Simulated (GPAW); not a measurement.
## S K ELNES/XANES of BaCu2S2 (I4/mmm) from DFT

What does one-electron theory with a core hole give for the S K edge of BaCu2S2 (I4/mmm)?

Program: GPAW 26.7.0. Level of theory: X-ray absorption from dipole matrix elements to empty bands, plane-wave PAW LDA. Results are calculated unless marked as measured.

This is a report of a sequence of runs, with most program output left out.

### 1. Starting point

The structure is tetragonal, space group I4/mmm (No. 139). Conventional cell: a = 3.902 Å, b = 3.902 Å, c = 12.650 Å, α = 90.00°, β = 90.00°, γ = 90.00°. Nearest to Ba lie 8 S at 3.29 Å. Cu has 4 S at 2.39 Å nearest. S has 4 Cu at 2.39 Å and 4 Ba at 3.29 Å nearest. Farther neighbours and most contacts between anions are not listed.

### 2. Ground state of the crystal

The ground state comes first: it tells whether the system has a gap, which decides how the excited electron is treated.

Contents of scf.py:

```python
import numpy as np
from ase import Atoms
from ase.parallel import parprint, paropen
from gpaw import GPAW, PW, FermiDirac, Mixer, MixerDif, setup_paths
from gpaw.test import gen
setup_paths.insert(0, '.')
gen('S', name='nch1s', xcname='LDA', corehole=(1, 0, 0), write_xml=True)
from gpaw.mpi import world
world.barrier()

atoms = Atoms('BaCu2S2',
    cell=[[-1.95096482, 1.95096482, 6.32505103],
     [1.95096482, -1.95096482, 6.32505103],
     [1.95096482, 1.95096482, -6.32505103]],
    scaled_positions=[[0, 0, 0],
     [0.25, 0.75, 0.5],
     [0.75, 0.25, 0.5],
     [0.35898888, 0.35898888, 0],
     [0.64101112, 0.64101112, 0]],
    pbc=True)
atoms.calc = calc = GPAW(legacy_gpaw=True, mode=PW(430), xc='LDA', setups={3: 'nch1s'},
    kpts={'size': (9, 9, 9), 'gamma': True}, occupations=FermiDirac(0.05),
    charge=0, mixer=Mixer(0.1, 5, 50), maxiter=150,
    convergence={'density': 0.0001}, txt='scf.txt')
energy = atoms.get_potential_energy() + calc.get_reference_energy()
ef = calc.get_fermi_level()
out = dict(energy=energy, fermi=ef, forces=atoms.get_forces().tolist())
parprint(f'all-electron energy {energy:.4f} eV, Fermi level {ef:.4f} eV')
ev = np.array([[calc.get_eigenvalues(k, s) for k in range(len(calc.get_ibz_k_points()))] for s in range(calc.get_number_of_spins())])
out['homo'], out['lumo'], out['counts'] = ev[ev < ef].max(), ev[ev > ef].min(), sorted(set((ev < ef).sum((0, 2)).tolist()))
out['filled'] = (ev[:, 0] < ef).sum(1).tolist()
import json
with paropen('out.json', 'w') as f:
    json.dump(out, f)
```

The run is started by

```console
$ OMP_NUM_THREADS=1 mpirun -n 4 gpaw python scf.py
```

Elapsed: 1.9 min, on 4 MPI ranks of Arm Neoverse N1, shared host; peak memory 0.26 GiB; 7.4 min of CPU time.

The mesh shows a gap of 0.38 eV, so the hole is first treated in a charged cell, without the excited electron.

### 3. Spectrum without a core hole, S atom 4

Without a hole the spectrum is the empty density of states of the right symmetry on the absorber, weighted by matrix elements. It needs only the small cell and serves as the baseline. The data set with a hole of occupation 0 only carries the core orbital.

The absorber has 4 Cu at 2.39 Å (4-fold, site symmetry 4mm).

Contents of xas.py:

```python
import numpy as np
from ase import Atoms
from ase.parallel import parprint, paropen
from gpaw import GPAW, PW, FermiDirac, Mixer, MixerDif, setup_paths
from gpaw.test import gen
setup_paths.insert(0, '.')
gen('S', name='nch1s', xcname='LDA', corehole=(1, 0, 0), write_xml=True)
from gpaw.mpi import world
world.barrier()

atoms = Atoms('BaCu2S2',
    cell=[[-1.95096482, 1.95096482, 6.32505103],
     [1.95096482, -1.95096482, 6.32505103],
     [1.95096482, 1.95096482, -6.32505103]],
    scaled_positions=[[0, 0, 0],
     [0.25, 0.75, 0.5],
     [0.75, 0.25, 0.5],
     [0.35898888, 0.35898888, 0],
     [0.64101112, 0.64101112, 0]],
    pbc=True)
atoms.calc = calc = GPAW(legacy_gpaw=True, mode=PW(430), xc='LDA', setups={3: 'nch1s'},
    kpts={'size': (9, 9, 9), 'gamma': True}, occupations=FermiDirac(0.02),
    charge=0, mixer=Mixer(0.1, 5, 50), maxiter=150,
    convergence={'density': 0.0001}, txt='scf.txt')
energy = atoms.get_potential_energy() + calc.get_reference_energy()
ef = calc.get_fermi_level()
out = dict(energy=energy, fermi=ef, forces=atoms.get_forces().tolist())
parprint(f'all-electron energy {energy:.4f} eV, Fermi level {ef:.4f} eV')
ev = np.array([[calc.get_eigenvalues(k, s) for k in range(len(calc.get_ibz_k_points()))] for s in range(calc.get_number_of_spins())])
out['homo'], out['lumo'], out['counts'] = ev[ev < ef].max(), ev[ev > ef].min(), sorted(set((ev < ef).sum((0, 2)).tolist()))
out['filled'] = (ev[:, 0] < ef).sum(1).tolist()

from ase.units import Ha
from gpaw.xas import dipole_matrix_elements
nb = int(calc.get_number_of_electrons() / 2) + 60
top, nb = nb, nb + 8 + nb // 12
nscf = calc.fixed_density(kpts={'size': (7, 7, 7), 'gamma': True}, nbands=nb,
    convergence={'bands': top, 'eigenstates': 1e-5}, maxiter=60, txt='nscf.txt')
cell = atoms.cell.array
ops = [cell.T @ U.T @ np.linalg.inv(cell.T) for U in nscf.wfs.kd.symmetry.op_scc]
filled = [22]  # bands filled in the ground state, by spin
E = np.arange(-25, 34, 0.1)
fwhm = np.interp(E, [4, 25], [0.9, 3.5])
Y, X, zero, highest = 0, 0, 1e9, 1e9
for spin in range(nscf.get_number_of_spins()):
    wfs = nscf.wfs
    A = dipole_matrix_elements(wfs.setups[3])
    eps = np.zeros((wfs.kd.nibzkpts, nb))
    d = np.zeros((3, A.shape[1], wfs.kd.nibzkpts, nb), complex)
    for kpt in wfs.kpt_u:
        if kpt.s == spin and 3 in kpt.P_ani:
            eps[kpt.k] = kpt.eps_n * Ha
            d[:, :, kpt.k] = (kpt.weight * wfs.nspins / 2) ** 0.5 * np.inner(A, kpt.P_ani[3])
    world.sum(eps)
    world.sum(d)
    T = np.einsum('amkn,bmkn->abkn', d, d.conj()).real
    T = sum(np.einsum('ai,ijkn,bj->abkn', R, T, R) for R in ops) / len(ops)
    empty = np.ones_like(eps, bool) & (np.arange(nb) >= filled[spin])
    zero, highest = min(zero, eps[empty].min()), min(highest, eps[:, top - 1].min())
    lines = [(eps, T, empty)] if spin == 0 else lines + [(eps, T, empty)]
for eps, T, empty in lines:
    f = np.einsum('aakn->akn', T).reshape(3, -1)
    x = eps.ravel() - zero
    w = np.interp(x, E, fwhm) / 2.35482
    g = np.exp(-0.5 * ((E[:, None] - x) / w) ** 2) / (w * (2 * np.pi) ** 0.5)
    Y = Y + (f * empty.ravel()) @ g.T
    X = X + (f * ~empty.ravel()) @ g.T
out.update(E=E.round(2).tolist(), xas=Y.tolist(), xes=X.tolist(), zero=zero, valid=highest - zero, nk=len(eps), nb=nb)
for i in range(0, len(E), 10):
    parprint(f'{E[i]:7.2f}', *(f'{v:10.3e}' for v in Y[:, i]))
import json
with paropen('out.json', 'w') as f:
    json.dump(out, f)
```

The run is started by

```console
$ OMP_NUM_THREADS=1 mpirun -n 4 gpaw python xas.py
```

Elapsed: 3.7 min, on 4 MPI ranks; peak memory 0.37 GiB.

The S K spectrum, S atom 4, no core hole (energy from the lowest empty level; intensity scaled to a mean of 1 over the first 20 eV; polarised curves are means over the symmetry-equivalent atoms):

| E (eV) | isotropic | ε ⊥ c | ε ∥ c |
| --- | --- | --- | --- |
| -2.0 | 0.00 | 0.00 | 0.00 |
| -1.4 | 0.00 | 0.00 | 0.00 |
| -0.8 | 0.00 | 0.00 | 0.00 |
| -0.2 | 0.00 | 0.00 | 0.00 |
| 0.4 | 0.05 | 0.04 | 0.07 |
| 1.0 | 0.21 | 0.13 | 0.39 |
| 1.6 | 0.44 | 0.26 | 0.81 |
| 2.2 | 0.69 | 0.54 | 0.99 |
| 2.8 | 0.90 | 0.86 | 0.98 |
| 3.4 | 0.96 | 0.99 | 0.89 |
| 4.0 | 1.55 | 1.77 | 1.12 |
| 4.6 | 2.01 | 2.27 | 1.50 |
| 5.2 | 2.18 | 2.32 | 1.89 |
| 5.8 | 2.03 | 2.12 | 1.84 |
| 6.4 | 1.82 | 1.88 | 1.69 |
| 7.0 | 1.40 | 1.36 | 1.50 |
| 7.6 | 0.98 | 0.88 | 1.18 |
| 8.2 | 0.81 | 0.77 | 0.91 |
| 8.8 | 0.91 | 0.93 | 0.85 |
| 9.4 | 0.99 | 1.02 | 0.93 |
| 10.0 | 0.93 | 0.87 | 1.06 |
| 10.6 | 0.86 | 0.74 | 1.10 |
| 11.2 | 0.81 | 0.72 | 1.00 |
| 11.8 | 0.80 | 0.75 | 0.88 |
| 12.4 | 0.82 | 0.83 | 0.82 |
| 13.0 | 0.88 | 0.90 | 0.82 |
| 13.6 | 0.91 | 0.94 | 0.85 |
| 14.2 | 0.93 | 0.94 | 0.90 |
| 14.8 | 0.95 | 0.96 | 0.91 |
| 15.4 | 0.96 | 1.01 | 0.88 |
| 16.0 | 0.97 | 1.03 | 0.84 |
| 16.6 | 0.96 | 1.02 | 0.84 |
| 17.2 | 0.95 | 0.98 | 0.88 |
| 17.8 | 0.92 | 0.92 | 0.94 |
| 18.4 | 0.89 | 0.85 | 0.96 |
| 19.0 | 0.84 | 0.80 | 0.93 |
| 19.6 | 0.80 | 0.76 | 0.87 |
| 20.2 | 0.76 | 0.73 | 0.81 |
| 20.8 | 0.73 | 0.71 | 0.76 |
| 21.4 | 0.70 | 0.69 | 0.71 |
| 22.0 | 0.66 | 0.66 | 0.65 |
| 22.6 | 0.62 | 0.63 | 0.60 |
| 23.2 | 0.58 | 0.60 | 0.55 |
| 23.8 | 0.56 | 0.58 | 0.52 |
| 24.4 | 0.56 | 0.59 | 0.52 |
| 25.0 | 0.60 | 0.62 | 0.56 |
| 25.6 | 0.67 | 0.69 | 0.63 |
| 26.2 | 0.76 | 0.78 | 0.73 |
| 26.8 | 0.86 | 0.87 | 0.84 |
| 27.4 | 0.95 | 0.95 | 0.95 |
| 28.0 | 1.02 | 1.01 | 1.04 |
| 28.6 | 1.05 | 1.03 | 1.09 |
| 29.2 | 1.04 | 1.02 | 1.08 |
| 29.8 | 1.00 | 0.97 | 1.04 |
| 30.4 | 0.94 | 0.92 | 0.98 |

Main maxima below 24 eV (height): 5.2 eV (2.18), 9.4 eV (0.99) and 15.9 eV (0.97). A K edge sees empty p states on the absorber.

The same matrix elements for filled bands give the S K emission of S atom 4 (ground-state approximation; energy from the lowest empty level, largest value 1):

```
E (eV)  emission
-24.00      0.00
-23.25      0.00
-22.50      0.00
-21.75      0.00
-21.00      0.00
-20.25      0.00
-19.50      0.00
-18.75      0.00
-18.00      0.00
-17.25      0.00
-16.50      0.00
-15.75      0.00
-15.00      0.00
-14.25      0.00
-13.50      0.01
-12.75      0.01
-12.00      0.00
-11.25      0.00
-10.50      0.00
 -9.75      0.00
 -9.00      0.00
 -8.25      0.00
 -7.50      0.00
 -6.75      0.06
 -6.00      0.35
 -5.25      0.42
 -4.50      0.99
 -3.75      0.34
 -3.00      0.07
 -2.25      0.11
 -1.50      0.33
 -0.75      0.36
  0.00      0.06
  0.75      0.00
  1.50      0.00
  2.25      0.00
  3.00      0.00
```

Emission maxima: -4.4 eV (1.00) and -1.0 eV (0.42).

### 4. Supercell without a hole, the energy reference

The photon energy needs a difference of total energies, so the cell and mesh of the coming hole run are first run without a hole.

scf.py: that of step 2 with these lines changed.

```diff
@@ -10,14 +10,29 @@
 
-atoms = Atoms('BaCu2S2',
-    cell=[[-1.95096482, 1.95096482, 6.32505103],
-     [1.95096482, -1.95096482, 6.32505103],
-     [1.95096482, 1.95096482, -6.32505103]],
+atoms = Atoms('Ba4Cu8S8',
+    cell=[[1.95096482, -1.95096482, -6.32505103],
+     [-7.80385929, 0, 0],
+     [0, 7.80385929, 0]],
     scaled_positions=[[0, 0, 0],
-     [0.25, 0.75, 0.5],
-     [0.75, 0.25, 0.5],
-     [0.35898888, 0.35898888, 0],
-     [0.64101112, 0.64101112, 0]],
+     [0, 0.5, 0],
+     [0, 0.5, 0.5],
+     [0, 0, 0.5],
+     [0.5, 0.625, 0.875],
+     [0.5, 0.125, 0.875],
+     [0.5, 0.125, 0.375],
+     [0.5, 0.625, 0.375],
+     [0.5, 0.875, 0.125],
+     [0.5, 0.375, 0.125],
+     [0.5, 0.375, 0.625],
+     [0.5, 0.875, 0.625],
+     [0.28202224, 0.82050556, 0.82050556],
+     [0.28202224, 0.32050556, 0.82050556],
+     [0.28202224, 0.32050556, 0.32050556],
+     [0.28202224, 0.82050556, 0.32050556],
+     [0.71797776, 0.67949444, 0.67949444],
+     [0.71797776, 0.17949444, 0.67949444],
+     [0.71797776, 0.17949444, 0.17949444],
+     [0.71797776, 0.67949444, 0.17949444]],
     pbc=True)
-atoms.calc = calc = GPAW(legacy_gpaw=True, mode=PW(430), xc='LDA', setups={3: 'nch1s'},
-    kpts={'size': (9, 9, 9), 'gamma': True}, occupations=FermiDirac(0.05),
+atoms.calc = calc = GPAW(legacy_gpaw=True, mode=PW(430), xc='LDA', setups={12: 'nch1s'},
+    kpts={'size': (3, 2, 2), 'gamma': True}, occupations=FermiDirac(0.02),
     charge=0, mixer=Mixer(0.1, 5, 50), maxiter=150,
```

The run is started by

```console
$ OMP_NUM_THREADS=1 mpirun -n 4 gpaw python scf.py
```

It took 1.7 min on 4 MPI ranks; peak memory 0.31 GiB; 6.8 min of CPU time.

Reference energy: -1330739.146 eV with the cores included.

### 5. Spectrum with FCH, S atom 4

The holes are 6.9 Å apart. In GPAW the data set carries the hole's charge, so charge=0 means a charged cell and charge=-1 a neutral one. The excited electron is left out and a uniform background balances the charge. After the field has converged, empty bands are computed with the density fixed and the dipole matrix elements are summed.

xas.py: that of step 3 with these lines changed.

```diff
@@ -6,3 +6,3 @@
 setup_paths.insert(0, '.')
-gen('S', name='nch1s', xcname='LDA', corehole=(1, 0, 0), write_xml=True)
+gen('S', name='fch1s', xcname='LDA', corehole=(1, 0, 1), write_xml=True)
 from gpaw.mpi import world
@@ -10,14 +10,29 @@
 
-atoms = Atoms('BaCu2S2',
-    cell=[[-1.95096482, 1.95096482, 6.32505103],
-     [1.95096482, -1.95096482, 6.32505103],
-     [1.95096482, 1.95096482, -6.32505103]],
+atoms = Atoms('Ba4Cu8S8',
+    cell=[[1.95096482, -1.95096482, -6.32505103],
+     [-7.80385929, 0, 0],
+     [0, 7.80385929, 0]],
     scaled_positions=[[0, 0, 0],
-     [0.25, 0.75, 0.5],
-     [0.75, 0.25, 0.5],
-     [0.35898888, 0.35898888, 0],
-     [0.64101112, 0.64101112, 0]],
+     [0, 0.5, 0],
+     [0, 0.5, 0.5],
+     [0, 0, 0.5],
+     [0.5, 0.625, 0.875],
+     [0.5, 0.125, 0.875],
+     [0.5, 0.125, 0.375],
+     [0.5, 0.625, 0.375],
+     [0.5, 0.875, 0.125],
+     [0.5, 0.375, 0.125],
+     [0.5, 0.375, 0.625],
+     [0.5, 0.875, 0.625],
+     [0.28202224, 0.82050556, 0.82050556],
+     [0.28202224, 0.32050556, 0.82050556],
+     [0.28202224, 0.32050556, 0.32050556],
+     [0.28202224, 0.82050556, 0.32050556],
+     [0.71797776, 0.67949444, 0.67949444],
+     [0.71797776, 0.17949444, 0.67949444],
+     [0.71797776, 0.17949444, 0.17949444],
+     [0.71797776, 0.67949444, 0.17949444]],
     pbc=True)
-atoms.calc = calc = GPAW(legacy_gpaw=True, mode=PW(430), xc='LDA', setups={3: 'nch1s'},
-    kpts={'size': (9, 9, 9), 'gamma': True}, occupations=FermiDirac(0.02),
+atoms.calc = calc = GPAW(legacy_gpaw=True, mode=PW(430), xc='LDA', setups={12: 'fch1s'},
+    kpts={'size': (3, 2, 2), 'gamma': True}, occupations=FermiDirac(0.02),
     charge=0, mixer=Mixer(0.1, 5, 50), maxiter=150,
@@ -34,5 +49,5 @@
 from gpaw.xas import dipole_matrix_elements
-nb = int(calc.get_number_of_electrons() / 2) + 60
+nb = int(calc.get_number_of_electrons() / 2) + 231
 top, nb = nb, nb + 8 + nb // 12
-nscf = calc.fixed_density(kpts={'size': (7, 7, 7), 'gamma': True}, nbands=nb,
+nscf = calc.fixed_density(kpts={'size': (3, 3, 3), 'gamma': True}, nbands=nb,
     convergence={'bands': top, 'eigenstates': 1e-5}, maxiter=60, txt='nscf.txt')
@@ -40,4 +55,4 @@
 ops = [cell.T @ U.T @ np.linalg.inv(cell.T) for U in nscf.wfs.kd.symmetry.op_scc]
-filled = [22]  # bands filled in the ground state, by spin
-E = np.arange(-25, 34, 0.1)
+filled = [88]  # bands filled in the ground state, by spin
+E = np.arange(-6, 34, 0.1)
 fwhm = np.interp(E, [4, 25], [0.9, 3.5])
@@ -46,3 +61,3 @@
     wfs = nscf.wfs
-    A = dipole_matrix_elements(wfs.setups[3])
+    A = dipole_matrix_elements(wfs.setups[12])
     eps = np.zeros((wfs.kd.nibzkpts, nb))
@@ -50,5 +65,5 @@
     for kpt in wfs.kpt_u:
-        if kpt.s == spin and 3 in kpt.P_ani:
+        if kpt.s == spin and 12 in kpt.P_ani:
             eps[kpt.k] = kpt.eps_n * Ha
-            d[:, :, kpt.k] = (kpt.weight * wfs.nspins / 2) ** 0.5 * np.inner(A, kpt.P_ani[3])
+            d[:, :, kpt.k] = (kpt.weight * wfs.nspins / 2) ** 0.5 * np.inner(A, kpt.P_ani[12])
     world.sum(eps)
```

The run is started by

```console
$ OMP_NUM_THREADS=1 mpirun -n 4 gpaw python xas.py
```

Wall time 11 min (4 MPI ranks); peak memory 0.54 GiB.

The S K spectrum, S atom 4, full core hole (charged cell) (energy from the lowest empty level; intensity scaled to a mean of 1 over the first 20 eV; polarised curves are means over the symmetry-equivalent atoms):

```csv
E (eV),isotropic,ε ⊥ c,ε ∥ c
-2.0,0.00,0.00,0.00
-1.4,0.00,0.00,0.00
-0.8,0.00,0.00,0.00
-0.2,0.01,0.00,0.02
0.4,0.11,0.04,0.25
1.0,0.51,0.28,0.97
1.6,0.77,0.64,1.02
2.2,1.00,1.09,0.83
2.8,1.53,1.71,1.19
3.4,1.86,2.20,1.18
4.0,2.35,2.63,1.79
4.6,2.22,2.24,2.19
5.2,1.89,1.93,1.80
5.8,1.38,1.38,1.39
6.4,1.03,0.92,1.24
7.0,0.80,0.70,1.00
7.6,0.70,0.65,0.81
8.2,0.69,0.67,0.72
8.8,0.72,0.71,0.74
9.4,0.81,0.76,0.90
10.0,0.86,0.77,1.05
10.6,0.83,0.75,0.99
11.2,0.78,0.76,0.82
11.8,0.78,0.80,0.74
12.4,0.81,0.84,0.75
13.0,0.86,0.90,0.78
13.6,0.93,0.98,0.84
14.2,1.00,1.04,0.91
14.8,1.01,1.05,0.94
15.4,0.97,1.01,0.90
16.0,0.92,0.95,0.85
16.6,0.88,0.90,0.84
17.2,0.87,0.86,0.89
17.8,0.86,0.82,0.93
18.4,0.83,0.79,0.92
19.0,0.79,0.75,0.87
19.6,0.75,0.73,0.80
20.2,0.72,0.71,0.74
20.8,0.70,0.69,0.71
21.4,0.67,0.67,0.67
22.0,0.64,0.65,0.62
22.6,0.61,0.63,0.58
23.2,0.60,0.63,0.56
23.8,0.63,0.66,0.57
24.4,0.69,0.72,0.63
25.0,0.78,0.81,0.72
25.6,0.89,0.91,0.84
26.2,0.99,1.00,0.97
26.8,1.07,1.07,1.09
27.4,1.12,1.09,1.17
28.0,1.12,1.08,1.19
28.6,1.09,1.05,1.17
29.2,1.03,0.99,1.10
29.8,0.96,0.93,1.02
30.4,0.89,0.88,0.93
```

Main maxima below 24 eV (height): 4.1 eV (2.36), 10.1 eV (0.86) and 14.6 eV (1.01). 

The hole costs E(hole) − E(ground) = 2465.80 eV, and the lowest empty level of the hole cell on the spectrum's mesh lies at 8.22 eV, which puts the zero at 2474.02 eV. One term is added: -16.82 eV, since the hole is spin-paired here and a spin-polarised one costs that much less in the free atom (computed apart). The photon energy is then 2457.20 eV. The functional and the charged cell's background leave an error in such absolute values: in the free atom LDA prices this hole 9.1 eV below PBE (computed apart), and PBE is itself good to a few eV.

### 6. Supercell without a hole, the energy reference

The mesh changes for the next run, so it gets a reference energy of its own.

scf.py: that of step 4 with these lines changed.

```diff
@@ -36,3 +36,3 @@
 atoms.calc = calc = GPAW(legacy_gpaw=True, mode=PW(430), xc='LDA', setups={12: 'nch1s'},
-    kpts={'size': (3, 2, 2), 'gamma': True}, occupations=FermiDirac(0.02),
+    kpts={'size': (2, 2, 2), 'gamma': True}, occupations=FermiDirac(0.02),
     charge=0, mixer=Mixer(0.1, 5, 50), maxiter=150,
```

The run is started by

```console
$ OMP_NUM_THREADS=1 mpirun -n 4 gpaw python scf.py
```

Wall time 98 s (4 MPI ranks); peak memory 0.31 GiB.

Reference energy: -1330739.153 eV with the cores included.

(Part 1 of 2 ends here.)

[Logs are printed without paths, hosts, clocks, repeated set-up lines and the standing remarks that a program may print on its own settings, such as how far it seeks lower states.]

[Hosts, paths, dates, database ids (printed as entryN), source tags and the programs' standing remarks are cut or masked in the printed files.]

[Lists of maxima count a maximum above −3 eV only where it reaches 4 % of the highest in the window and stands out from its surroundings by 2 % of it (1.5 % where it reaches 55 %); shoulders and weaker maxima are passed over, and of the rest the first, up to two pre-edge ones and the few strongest are named.]
